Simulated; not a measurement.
**Decaying states in the gap of Rb2TlGaCl3F3**

Aim: relax a made-up compound, Rb2TlGaCl3F3, and see how good a tunnel barrier it would be. It is built by putting Cl for part of the F in the Rb2TlGaF6 structure of space group Fm-3m, with the volume rescaled by atomic radii. The parent structure comes from the Materials Project.

Program: an electronic-structure code. Level of theory: LDA DFT, plane waves, PAW files, in the first sound run; inputs show where later runs differ. Results are calculated unless marked as measured.

The structure was built from a prototype and need not be the compound's stable phase.

**1. The structure**

Symmetry: R3m, No. 160, trigonal system. Conventional cell: a = 6.866 Å, b = 6.866 Å, c = 16.819 Å, α = 90.00°, β = 90.00°, γ = 120.00°. Nearest to Rb lie 6 Cl at 3.45 Å and 6 F at 3.45 Å. Rb has 6 F at 3.45 Å and 6 Cl at 3.45 Å nearest. Nearest to Tl lie 3 F at 2.81 Å and 3 Cl at 2.81 Å. Nearest to Ga lie 3 Cl at 2.04 Å and 3 F at 2.04 Å. Nearest to F lie 1 Ga at 2.04 Å and 1 Tl at 2.81 Å and 4 Rb at 3.45 Å. Cl has 1 Ga at 2.04 Å and 1 Tl at 2.81 Å and 4 Rb at 3.45 Å nearest. It derives from Rb2TlGaF6. Cl for part of the F in the Rb2TlGaF6 structure of space group Fm-3m. Farther neighbours and most contacts between anions are not listed.

As a file:

```cif
data_structure
_symmetry_space_group_name_H-M 'P 1'
_symmetry_Int_Tables_number 1
_cell_length_a 6.8664
_cell_length_b 6.8664
_cell_length_c 6.8664
_cell_angle_alpha 60.000
_cell_angle_beta 60.000
_cell_angle_gamma 60.000
_cell_volume 228.91
loop_
_atom_site_label
_atom_site_type_symbol
_atom_site_fract_x
_atom_site_fract_y
_atom_site_fract_z
_atom_site_occupancy
Rb1 Rb 0.75000 0.75000 0.75000 1
Rb2 Rb 0.25000 0.25000 0.25000 1
Tl3 Tl 0.50000 0.50000 0.50000 1
Ga4 Ga 0.00000 0.00000 0.00000 1
F5 F 0.78972 0.21028 0.21028 1
Cl6 Cl 0.21028 0.21028 0.78972 1
Cl7 Cl 0.21028 0.78972 0.78972 1
F8 F 0.21028 0.78972 0.21028 1
Cl9 Cl 0.78972 0.21028 0.78972 1
F10 F 0.78972 0.78972 0.21028 1
```

**2. Relaxing the new crystal**

The substituted atoms don't fit the parent's cell, so cell and atoms relax together. A small smearing keeps the run stable in case the gap closes on the way.

Contents of input.yaml:

```yaml
crystal:
  lattice:
    - [0.0, 4.8552529143, 4.8552529143]
    - [4.8552529143, 0.0, 4.8552529143]
    - [4.8552529143, 4.8552529143, 0.0]
  atoms:
    - { symbol: Rb, position: [0.75, 0.75, 0.75] }
    - { symbol: Rb, position: [0.25, 0.25, 0.25] }
    - { symbol: Tl, position: [0.5, 0.5, 0.5] }
    - { symbol: Ga, position: [0.0, 0.0, 0.0] }
    - { symbol: F, position: [0.789722, 0.210278, 0.210278] }
    - { symbol: Cl, position: [0.210278, 0.210278, 0.789722] }
    - { symbol: Cl, position: [0.210278, 0.789722, 0.789722] }
    - { symbol: F, position: [0.210278, 0.789722, 0.210278] }
    - { symbol: Cl, position: [0.789722, 0.210278, 0.789722] }
    - { symbol: F, position: [0.789722, 0.789722, 0.210278] }
kpoints:
  mp_grid: { grid: [4, 4, 4] }
scf:
  occupations: { method: gaussian, width: 0.03 }
hamiltonian:
  xc: lda
output:
  forces: true
  stress: true
relax:
  f_tol: 0.02
  max_steps: 60
  cell: {}
```

Started as:

```bash
$ dft run input.yaml --threads 2 --pin off --max-ram 4096MiB --backend cpu --events-out ev --progress --plain --runs-dir out
```

Numbers of over 12 decimals in the logs are rounded to 6 here.

The program printed:

```text
Engine: dft, x86_64-unknown-linux-gnu
Pseudopotentials: kind: paw
Pseudopotential: Rb, paw, valence charge 9, recommended cutoff 420 eV (normal), Rb.paw
Pseudopotential: Tl, paw, valence charge 13, recommended cutoff 420 eV (normal), Tl.paw
Pseudopotential: Ga, paw, valence charge 13, recommended cutoff 420 eV (normal), Ga.paw
Pseudopotential: F, paw, valence charge 7, recommended cutoff 420 eV (normal), F.paw
Pseudopotential: Cl, paw, valence charge 7, recommended cutoff 420 eV (normal), Cl.paw
Functional definition: SPW92
  exchange = slater_x
  correlation = pw_c
Crystal: 10 atoms, lattice volume = 228.910 Å³
Basis set: ecut = 420 eV, 4477 PW (Γ)
Bands: 53, of which v1, the nominal top of the filled ones, is band 43 counted from 1 (42 counted from 0)
Symmetry: 6 space group operations
Space group: R3m (ITA 160), of the structure as read, at distance tolerance 6.1e-5 Å
k-points: 13 of 64 (time reversal used)
Non-local potential: Rb, projectors of the file, l = 0: 3, l = 1: 2, l = 2: 2
Non-local potential: Tl, projectors of the file, l = 0: 2, l = 1: 2, l = 2: 2, l = 3: 1
Non-local potential: Ga, projectors of the file, l = 0: 2, l = 1: 2, l = 2: 3, l = 3: 1
Non-local potential: F, projectors of the file, l = 0: 2, l = 1: 2, l = 2: 1
Non-local potential: Cl, projectors of the file, l = 0: 2, l = 1: 2, l = 2: 2
PAW form: soft (Blöchl's): semilocal exchange-correlation on the pseudo side does not see the compensation charge
PAW frozen core: Rb, regenerated for the run's functional, and the local potential with it (the file was generated under x = pbe(κ = 0.804, μ = 0.219515), c = pbe(β = 0.066725))
PAW frozen core: Tl, regenerated for the run's functional, and the local potential with it (the file was generated under x = pbe(κ = 0.804, μ = 0.219515), c = pbe(β = 0.066725))
PAW frozen core: Ga, regenerated for the run's functional, and the local potential with it (the file was generated under x = pbe(κ = 0.804, μ = 0.219515), c = pbe(β = 0.066725))
PAW frozen core: F, regenerated for the run's functional, and the local potential with it (the file was generated under x = pbe(κ = 0.804, μ = 0.219515), c = pbe(β = 0.066725))
PAW frozen core: Cl, regenerated for the run's functional, and the local potential with it (the file was generated under x = pbe(κ = 0.804, μ = 0.219515), c = pbe(β = 0.066725))
PAW one-centre angular grid: Rb, 110 points (default); XC on 64 Gauss nodes
PAW one-centre angular grid: Tl, 590 points (default); XC on 64 Gauss nodes
PAW one-centre angular grid: Ga, 590 points (default); XC on 64 Gauss nodes
PAW one-centre angular grid: F, 110 points (default); XC on 64 Gauss nodes
PAW one-centre angular grid: Cl, 110 points (default); XC on 64 Gauss nodes
Initial density: superposition of atomic densities (neutral atoms: chi_scale 0, normalization atom), corrected by the library's trained network
Initial wavefunctions: pseudopotential atomic-orbital guess
Functional: x = slater, c = lda
SCF iter   1: F=—  HF=-26717.611571 eV  |F-HF|=—  |Δ(HF+E_count)|=         —  Δρ=1.24e-2  dr2=2.75e-1  ethr=1.77e-3  ⟨swp⟩=8.6  Hψ=3377  notcnv=0  defer=6
preconditioner: auto → Resta (q_TF=auto, 2.318 Å⁻¹)  ε∞=3.5  [insulator: Δε(μ)=3.461 eV  Ē_g=14.166 eV  σ=0.030 eV  W_gap=1.00  n_scr=58 (ndim 8)  ℏωp=22.2 eV  f_vac=0.100  D(μ)=0.00/eV (n_scr^D=0)  ε∞_Penn≈3.5]
SCF iter   2: F=—  HF=-26717.543456 eV  |F-HF|=—  |Δ(HF+E_count)|=   6.81e-2  Δρ=5.21e-3  dr2=2.99e-2  ethr=3.20e-4  ⟨swp⟩=2.5  Hψ=1408  notcnv=0  defer=53
SCF iter   3: F=—  HF=-26717.536252 eV  |F-HF|=—  |Δ(HF+E_count)|=   7.20e-3  Δρ=1.91e-3  dr2=6.42e-3  ethr=3.48e-5  ⟨swp⟩=2.0  Hψ=1244  notcnv=0  defer=54
SCF iter   4: F=—  HF=-26717.534798 eV  |F-HF|=—  |Δ(HF+E_count)|=   1.45e-3  Δρ=5.93e-4  dr2=6.69e-4  ethr=7.47e-6  ⟨swp⟩=2.2  Hψ=1093  notcnv=0  defer=54
SCF iter   5: F=—  HF=-26717.534652 eV  |F-HF|=—  |Δ(HF+E_count)|=   1.46e-4  Δρ=1.30e-4  dr2=4.62e-5  ethr=7.78e-7  ⟨swp⟩=2.6  Hψ=1127  notcnv=0  defer=54
SCF iter   6: F=—  HF=-26717.534470 eV  |F-HF|=—  |Δ(HF+E_count)|=   1.82e-4  Δρ=4.85e-5  dr2=5.43e-6  ethr=5.38e-8  ⟨swp⟩=2.0  Hψ=1083  notcnv=0  defer=54
SCF iter   7: F=—  HF=-26717.534473 eV  |F-HF|=—  |Δ(HF+E_count)|=   3.25e-6  Δρ=7.65e-6  dr2=2.35e-7  ethr=6.31e-9  ⟨swp⟩=2.8  Hψ=1162  notcnv=0  defer=54
SCF iter   8: F=-26717.534473 eV  HF=-26717.534473 eV  |F-HF|=2.69e-9  |Δ(HF+E_count)|=   7.88e-8  Δρ=2.03e-6  dr2=1.60e-8  ethr=1.16e-10  ⟨swp⟩=4.3  Hψ=2145  notcnv=0
SCF 1 converged in 8 iterations: F = -26717.534473 eV  dr2 = 1.60e-8
  greatest PAW one-centre occupation: 0.997 electrons in one spin orbital (limit 2), on the Ga atom at site 3 (counted from 0), in its partial waves of l = 2
relax step   1: F+E_penalty+E_count = -26717.53447310 eV  Δ(F+E_penalty+E_count) = +0.000e0 eV  max|allowed force component| = 4.435e0 eV/Å  Δτ_max = 0.0000 Å  P = +4.015 GPa  Ω = 228.910 Å³  (8 SCF iters, dr2 threshold 1.00e-7 eV, accepted)
Crystal: 10 atoms, lattice volume = 229.386 Å³
Basis set: ecut = 420 eV, 4525 PW (Γ)
Initial density: handed on by an earlier stage of this run
Initial wavefunctions: those handed on with the density
iter 1 solved again at ethr=5.51e-4 eV; its pass at ethr=3.10e-3 eV (dr2=4.74e-1 eV) is discarded
SCF iter   1: F=—  HF=-26719.512424 eV  |F-HF|=—  |Δ(HF+E_count)|=         —  Δρ=1.56e-2  dr2=4.79e-1  ethr=5.51e-4  ⟨swp⟩=2.4  Hψ=3174  notcnv=0
preconditioner: auto → Resta (q_TF=auto, 2.317 Å⁻¹)  ε∞=3.4  [insulator: Δε(μ)=3.318 eV  Ē_g=14.295 eV  σ=0.030 eV  W_gap=1.00  n_scr=58 (ndim 8)  ℏωp=22.2 eV  f_vac=0.073  D(μ)=0.00/eV (n_scr^D=0)  ε∞_Penn≈3.4]
SCF iter   2: F=—  HF=-26719.353717 eV  |F-HF|=—  |Δ(HF+E_count)|=   1.59e-1  Δρ=6.29e-3  dr2=5.75e-2  ethr=5.51e-4  ⟨swp⟩=2.8  Hψ=1309  notcnv=0
SCF iter   3: F=—  HF=-26719.334145 eV  |F-HF|=—  |Δ(HF+E_count)|=   1.96e-2  Δρ=1.33e-3  dr2=3.14e-3  ethr=6.68e-5  ⟨swp⟩=3.2  Hψ=1414  notcnv=0
SCF iter   4: F=—  HF=-26719.334253 eV  |F-HF|=—  |Δ(HF+E_count)|=   1.08e-4  Δρ=9.79e-4  dr2=1.38e-3  ethr=3.66e-6  ⟨swp⟩=2.0  Hψ=1299  notcnv=0
SCF iter   5: F=—  HF=-26719.333964 eV  |F-HF|=—  |Δ(HF+E_count)|=   2.89e-4  Δρ=1.76e-4  dr2=1.08e-4  ethr=1.60e-6  ⟨swp⟩=2.0  Hψ=1216  notcnv=0
SCF iter   6: F=—  HF=-26719.333773 eV  |F-HF|=—  |Δ(HF+E_count)|=   1.92e-4  Δρ=4.20e-5  dr2=7.09e-6  ethr=1.26e-7  ⟨swp⟩=2.0  Hψ=1135  notcnv=0
SCF iter   7: F=—  HF=-26719.333772 eV  |F-HF|=—  |Δ(HF+E_count)|=   5.99e-7  Δρ=2.37e-5  dr2=1.04e-6  ethr=1.16e-9  ⟨swp⟩=5.0  Hψ=2615  notcnv=0
[...]
SCF iter   5: F=—  HF=-26719.889835 eV  |F-HF|=—  |Δ(HF+E_count)|=   5.74e-4  Δρ=1.88e-4  dr2=1.40e-4  ethr=9.62e-7  ⟨swp⟩=2.0  Hψ=1215  notcnv=0
SCF iter   6: F=—  HF=-26719.889797 eV  |F-HF|=—  |Δ(HF+E_count)|=   3.79e-5  Δρ=1.14e-4  dr2=2.28e-5  ethr=1.62e-7  ⟨swp⟩=2.0  Hψ=1137  notcnv=0
SCF iter   7: F=—  HF=-26719.889793 eV  |F-HF|=—  |Δ(HF+E_count)|=   3.92e-6  Δρ=4.85e-5  dr2=3.97e-6  ethr=2.66e-8  ⟨swp⟩=2.0  Hψ=1215  notcnv=0
SCF iter   8: F=-26719.889792 eV  HF=-26719.889792 eV  |F-HF|=3.75e-8  |Δ(HF+E_count)|=   5.35e-7  Δρ=7.77e-6  dr2=2.04e-7  ethr=1.16e-9  ⟨swp⟩=4.2  Hψ=2324  notcnv=0
SCF 3 converged in 8 iterations: F = -26719.889792 eV  dr2 = 2.04e-7
relax step   3: F+E_penalty+E_count = -26719.88979209 eV  Δ(F+E_penalty+E_count) = -5.560e-1 eV  max|allowed force component| = 6.336e-1 eV/Å  Δτ_max = 0.1963 Å  P = -0.234 GPa  Ω = 226.377 Å³  energy of the carried Pulay correction = +3.817e-3 eV  (8 SCF iters, dr2 threshold 1.00e-6 eV, accepted)
[... from here on, the SCF cycles and remarks between the steps are left out ...]
relax step   4: F+E_penalty+E_count = -26720.07739140 eV  Δ(F+E_penalty+E_count) = -1.876e-1 eV  max|allowed force component| = 4.346e-1 eV/Å  Δτ_max = 0.1455 Å  P = +0.874 GPa  Ω = 218.450 Å³  energy of the carried Pulay correction = +1.604e-2 eV  (7 SCF iters, dr2 threshold 1.00e-6 eV, accepted)
relax step   5: F+E_penalty+E_count = -26720.16855220 eV  Δ(F+E_penalty+E_count) = -9.116e-2 eV  max|allowed force component| = 3.414e-1 eV/Å  Δτ_max = 0.1951 Å  P = +0.340 GPa  Ω = 217.700 Å³  energy of the carried Pulay correction = +1.722e-2 eV  (7 SCF iters, dr2 threshold 1.00e-6 eV, accepted)
relax step   6: F+E_penalty+E_count = -26720.18771575 eV  Δ(F+E_penalty+E_count) = -1.916e-2 eV  max|allowed force component| = 7.581e-2 eV/Å  Δτ_max = 0.0458 Å  P = -0.214 GPa  Ω = 219.068 Å³  energy of the carried Pulay correction = +1.507e-2 eV  (7 SCF iters, dr2 threshold 1.00e-6 eV, accepted)
relax step   7: F+E_penalty+E_count = -26720.18995146 eV  Δ(F+E_penalty+E_count) = -2.236e-3 eV  max|allowed force component| = 4.321e-2 eV/Å  Δτ_max = 0.0184 Å  P = -0.040 GPa  Ω = 218.731 Å³  energy of the carried Pulay correction = +1.560e-2 eV  (6 SCF iters, dr2 threshold 3.59e-7 eV, accepted)
relax step   8: F+E_penalty+E_count = -26720.19073388 eV  Δ(F+E_penalty+E_count) = -7.824e-4 eV  max|allowed force component| = 8.467e-3 eV/Å  Δτ_max = 0.0131 Å  P = +0.008 GPa  Ω = 218.590 Å³  energy of the carried Pulay correction = +1.582e-2 eV  (6 SCF iters, dr2 threshold 1.17e-7 eV, accepted)
relax step   9: F+E_penalty+E_count = -26720.18073931 eV  Δ(F+E_penalty+E_count) = +9.995e-3 eV  max|allowed force component| = 8.574e-3 eV/Å  Δτ_max = 0.0000 Å  P = -0.085 GPa  Ω = 218.590 Å³  stress off target by 1.46e-1 GPa  SCF on the basis re-selected at this cell (its energy is not comparable with the rows above)  (7 SCF iters)
relax step  10: F+E_penalty+E_count = -26720.18191622 eV  Δ(F+E_penalty+E_count) = -1.177e-3 eV  max|allowed force component| = 7.448e-3 eV/Å  Δτ_max = 0.0049 Å  P = -0.007 GPa  Ω = 217.983 Å³  energy of the carried Pulay correction = +9.176e-4 eV  (6 SCF iters, dr2 threshold 5.36e-8 eV, accepted)
iter 1 solved again at ethr=1.64e-8 eV; its pass at ethr=3.10e-3 eV (dr2=1.41e-5 eV) is discarded
SCF iter   1: F=—  HF=-26720.180991 eV  |F-HF|=—  |Δ(HF+E_count)|=         —  Δρ=2.40e-5  dr2=2.06e-7  ethr=1.64e-8  ⟨swp⟩=4.0  Hψ=5520  notcnv=0
preconditioner: auto → Resta (q_TF=auto, 2.337 Å⁻¹)  ε∞=3.5  [insulator: Δε(μ)=3.619 eV  Ē_g=14.508 eV  σ=0.030 eV  W_gap=1.00  n_scr=56 (ndim 8)  ℏωp=22.8 eV  f_vac=0.051  D(μ)=0.00/eV (n_scr^D=0)  ε∞_Penn≈3.5]
SCF iter   2: F=—  HF=-26720.180933 eV  |F-HF|=—  |Δ(HF+E_count)|=   5.80e-5  Δρ=1.02e-5  dr2=5.42e-8  ethr=2.39e-10  ⟨swp⟩=2.0  Hψ=1214  notcnv=0
SCF iter   3: F=—  HF=-26720.180933 eV  |F-HF|=—  |Δ(HF+E_count)|=   1.51e-9  Δρ=4.85e-6  dr2=7.41e-9  ethr=6.31e-11  ⟨swp⟩=2.0  Hψ=839  notcnv=0
SCF iter   4: F=—  HF=-26720.180933 eV  |F-HF|=—  |Δ(HF+E_count)|=   1.72e-9  Δρ=2.31e-7  dr2=1.23e-10  ethr=8.61e-12  ⟨swp⟩=2.0  Hψ=1166  notcnv=0
SCF iter   5: F=-26720.180933 eV  HF=-26720.180933 eV  |F-HF|=1.46e-11  |Δ(HF+E_count)|=  1.82e-11  Δρ=1.34e-7  dr2=4.92e-11  ethr=1.00e-12  ⟨swp⟩=4.1  Hψ=2349  notcnv=0
SCF 11 converged in 5 iterations: F = -26720.180933 eV  dr2 = 4.92e-11
relax step  11: F+E_penalty+E_count = -26720.18093262 eV  Δ(F+E_penalty+E_count) = +9.836e-4 eV  max|allowed force component| = 7.547e-3 eV/Å  Δτ_max = 0.0000 Å  P = -0.012 GPa  Ω = 217.983 Å³  stress off target by 1.79e-2 GPa  SCF on the basis re-selected at this cell (its energy is not comparable with the rows above)  (5 SCF iters)
basis re-selected at this cell: Δ(F+E_penalty+E_count) = +9.836e-4 eV, ΔP = -0.005 GPa vs the last step (what re-selecting the basis moved, of the pressure what is left beyond the Pulay correction that the steps carried, after the strain that the cell walked since its last selection, with what the two solves' SCF thresholds leave and, on support functions, any second-order correction that the steps lacked; it is no m [...]
SCF converged after 5 iterations
Free energy (F): -26720.180933 eV
Harris-Foulkes:  -26720.180933 eV  (|F-HF|=1.46e-11)
Internal energy: -26720.180933 eV  (E = F + TS)
E sigma→0 (E₀):  -26720.180933 eV
Fermi energy:    5.452284 eV
--- Per-component energies (eV) ---
  E_band       = -414.250534
  E_kinetic    = 1936.313779
  E_local      = -7703.739875  (includes V_loc(G=0)·N_el)
  E_nonlocal   = 1430.274671
  E_hartree    = 3021.563462
  E_xc         = -1107.930392
  E_vxc        = -1142.317154  (∫ρ·V_xc dr)
  E_paw        = -19274.192229  (= ΣΔE_a)
  E_vpaw       = -977.915194  (= ΣTr[D̂ρ^β])
  E_aug_tail   = 0.006267  (compensation charges beyond the density's cutoff)
  E_ewald      = -5025.517283
  E_core_change = 3.040668  (= ΣΔE_core)
  E_smearing   = -0.000000  (= −TS)
  E_closure    = 0.000000  (closes the sum)
  Σ components = -26720.180933   (vs F -26720.180933, Δ=0.00e0)
--- Forces (eV/Å), atoms counted from 1 ---
  atom   1  Rb    -0.00196312    -0.00196312     0.00196312
  atom   2  Rb    -0.00139899    -0.00139899     0.00139899
  atom   3  Tl    -0.00105057    -0.00105057     0.00105057
  atom   4  Ga     0.00255810     0.00255810    -0.00255810
  atom   5  F     -0.00754633     0.00740151    -0.00740151
  atom   6  Cl    -0.00169191    -0.00169191     0.00201289
  atom   7  Cl    -0.00201289    -0.00169191     0.00169191
  atom   8  F      0.00740151    -0.00754633    -0.00740151
  atom   9  Cl    -0.00169191    -0.00201289     0.00169191
  atom  10  F      0.00740151     0.00740151     0.00754633
  max |Σ_I F_I| component: 5.40e-6 eV/Å
--- Stress (GPa, compression-positive) ---
       -0.011513       0.006339      -0.006339
        0.006339      -0.011513      -0.006339
       -0.006339      -0.006339      -0.011513
  P = ⅓ Tr σ = -0.0115 GPa (-0.115 kbar)
--- Relaxed structure (9 steps of the walk, 9 accepted, 2 SCFs on fresh bases) ---
  F+E_penalty+E_count = -26720.18093262 eV   max|allowed force component| = 7.547e-3 eV/Å   (the final SCF, on the basis selected at the relaxed cell)
  cell:  # Å, volume = 217.9826 Å³
    - [2.7755575615628914e-17, 4.865598, 4.865598]
    - [4.865598, -1.3877787807814457e-17, 4.865598]
    - [4.691086, 4.691086, 0.174512]
  atoms:
    - { symbol: Rb, position: [0.769934, 0.769934, 0.690197] }
    - { symbol: Rb, position: [0.243725, 0.243725, 0.268825] }
    - { symbol: Tl, position: [0.540251, 0.540251, 0.379247] }
    - { symbol: Ga, position: [-0.014363, -0.014363, 0.043088] }
    - { symbol: F, position: [0.789506, 0.169922, 0.251065] }
    - { symbol: Cl, position: [0.231563, 0.231563, 0.788482] }
    - { symbol: Cl, position: [0.231563, 0.748391, 0.788482] }
    - { symbol: F, position: [0.169922, 0.789506, 0.251065] }
    - { symbol: Cl, position: [0.748391, 0.231563, 0.788482] }
    - { symbol: F, position: [0.789506, 0.789506, 0.251065] }
```

The job ended after 24 s (2 threads of AMD EPYC 9R45, shared host; peak memory 0.6 GiB).

Relaxation path:

```csv
step,energy less that of the first step (eV),largest force component (eV/Å),pressure (GPa),volume (Å³)
1,0.0000,4.4351,4.02,228.91
2,-1.7993,1.8239,-0.56,229.39
3,-2.3553,0.6336,-0.23,226.38
4,-2.5429,0.4346,0.87,218.45
5,-2.6341,0.3414,0.34,217.70
6,-2.6532,0.0758,-0.21,219.07
7,-2.6555,0.0432,-0.04,218.73
8,-2.6563,0.0085,0.01,218.59
9*,-2.6463,0.0086,-0.08,218.59
10,-2.6474,0.0074,-0.01,217.98
11*,-2.6465,0.0075,-0.01,217.98
```

Relaxation steps marked * repeat the geometry before them on a plane-wave basis chosen anew for their cell, so energy and pressure can jump there.

Forces are held to the 6 operations that the run works with; a distortion that breaks them can't arise in this run.

```
conventional cell, symmetrised  before   after  change
                         a (Å)   6.866   6.881  +0.2 %
                         b (Å)   6.866   6.881  +0.2 %
                         c (Å)  16.819  15.948  -5.2 %
              volume (Å³/atom)   22.89   21.80  -4.8 %
```

The atoms that moved most (Å, as changes of fractional coordinates times the final cell):

```
atom      dx      dy      dz  length
 Tl3  -0.371  -0.371   0.371   0.642
 Rb1  -0.184  -0.184   0.184   0.318
  F8   0.190  -0.005  -0.190   0.269
  F5  -0.005   0.190  -0.190   0.269
 F10   0.190   0.190   0.005   0.269
 Cl6   0.098   0.098   0.207   0.249
 Cl9   0.098  -0.207  -0.098   0.249
 Cl7  -0.207   0.098  -0.098   0.249
```

The relaxed structure:

```cif
data_structure
_symmetry_space_group_name_H-M 'P 1'
_symmetry_Int_Tables_number 1
_cell_length_a 6.8810
_cell_length_b 6.8810
_cell_length_c 6.6365
_cell_angle_alpha 58.774
_cell_angle_beta 58.774
_cell_angle_gamma 60.000
_cell_volume 217.98
loop_
_atom_site_label
_atom_site_type_symbol
_atom_site_fract_x
_atom_site_fract_y
_atom_site_fract_z
_atom_site_occupancy
Rb1 Rb 0.76993 0.76993 0.69020 1
Rb2 Rb 0.24373 0.24373 0.26882 1
Tl3 Tl 0.54025 0.54025 0.37925 1
Ga4 Ga 0.98564 0.98564 0.04309 1
F5 F 0.78951 0.16992 0.25107 1
Cl6 Cl 0.23156 0.23156 0.78848 1
Cl7 Cl 0.23156 0.74839 0.78848 1
F8 F 0.16992 0.78951 0.25107 1
Cl9 Cl 0.74839 0.23156 0.78848 1
F10 F 0.78951 0.78951 0.25107 1
```

Numbers from this step:

* free energy: -26720.1809 eV
* Fermi energy: 5.452 eV
* pressure: -0.01151 GPa

The largest force component on a free atom ends at 0.0075 eV/Å.

(Continued in part 2 of 3.)

[Logs are printed without paths, hosts, clocks, repeated set-up lines and the standing remarks that a program may print on its own settings, such as how far it seeks lower states.]

[Hosts, paths, dates, database ids (printed as entryN), source tags and the programs' standing remarks are cut or masked in the printed files.]
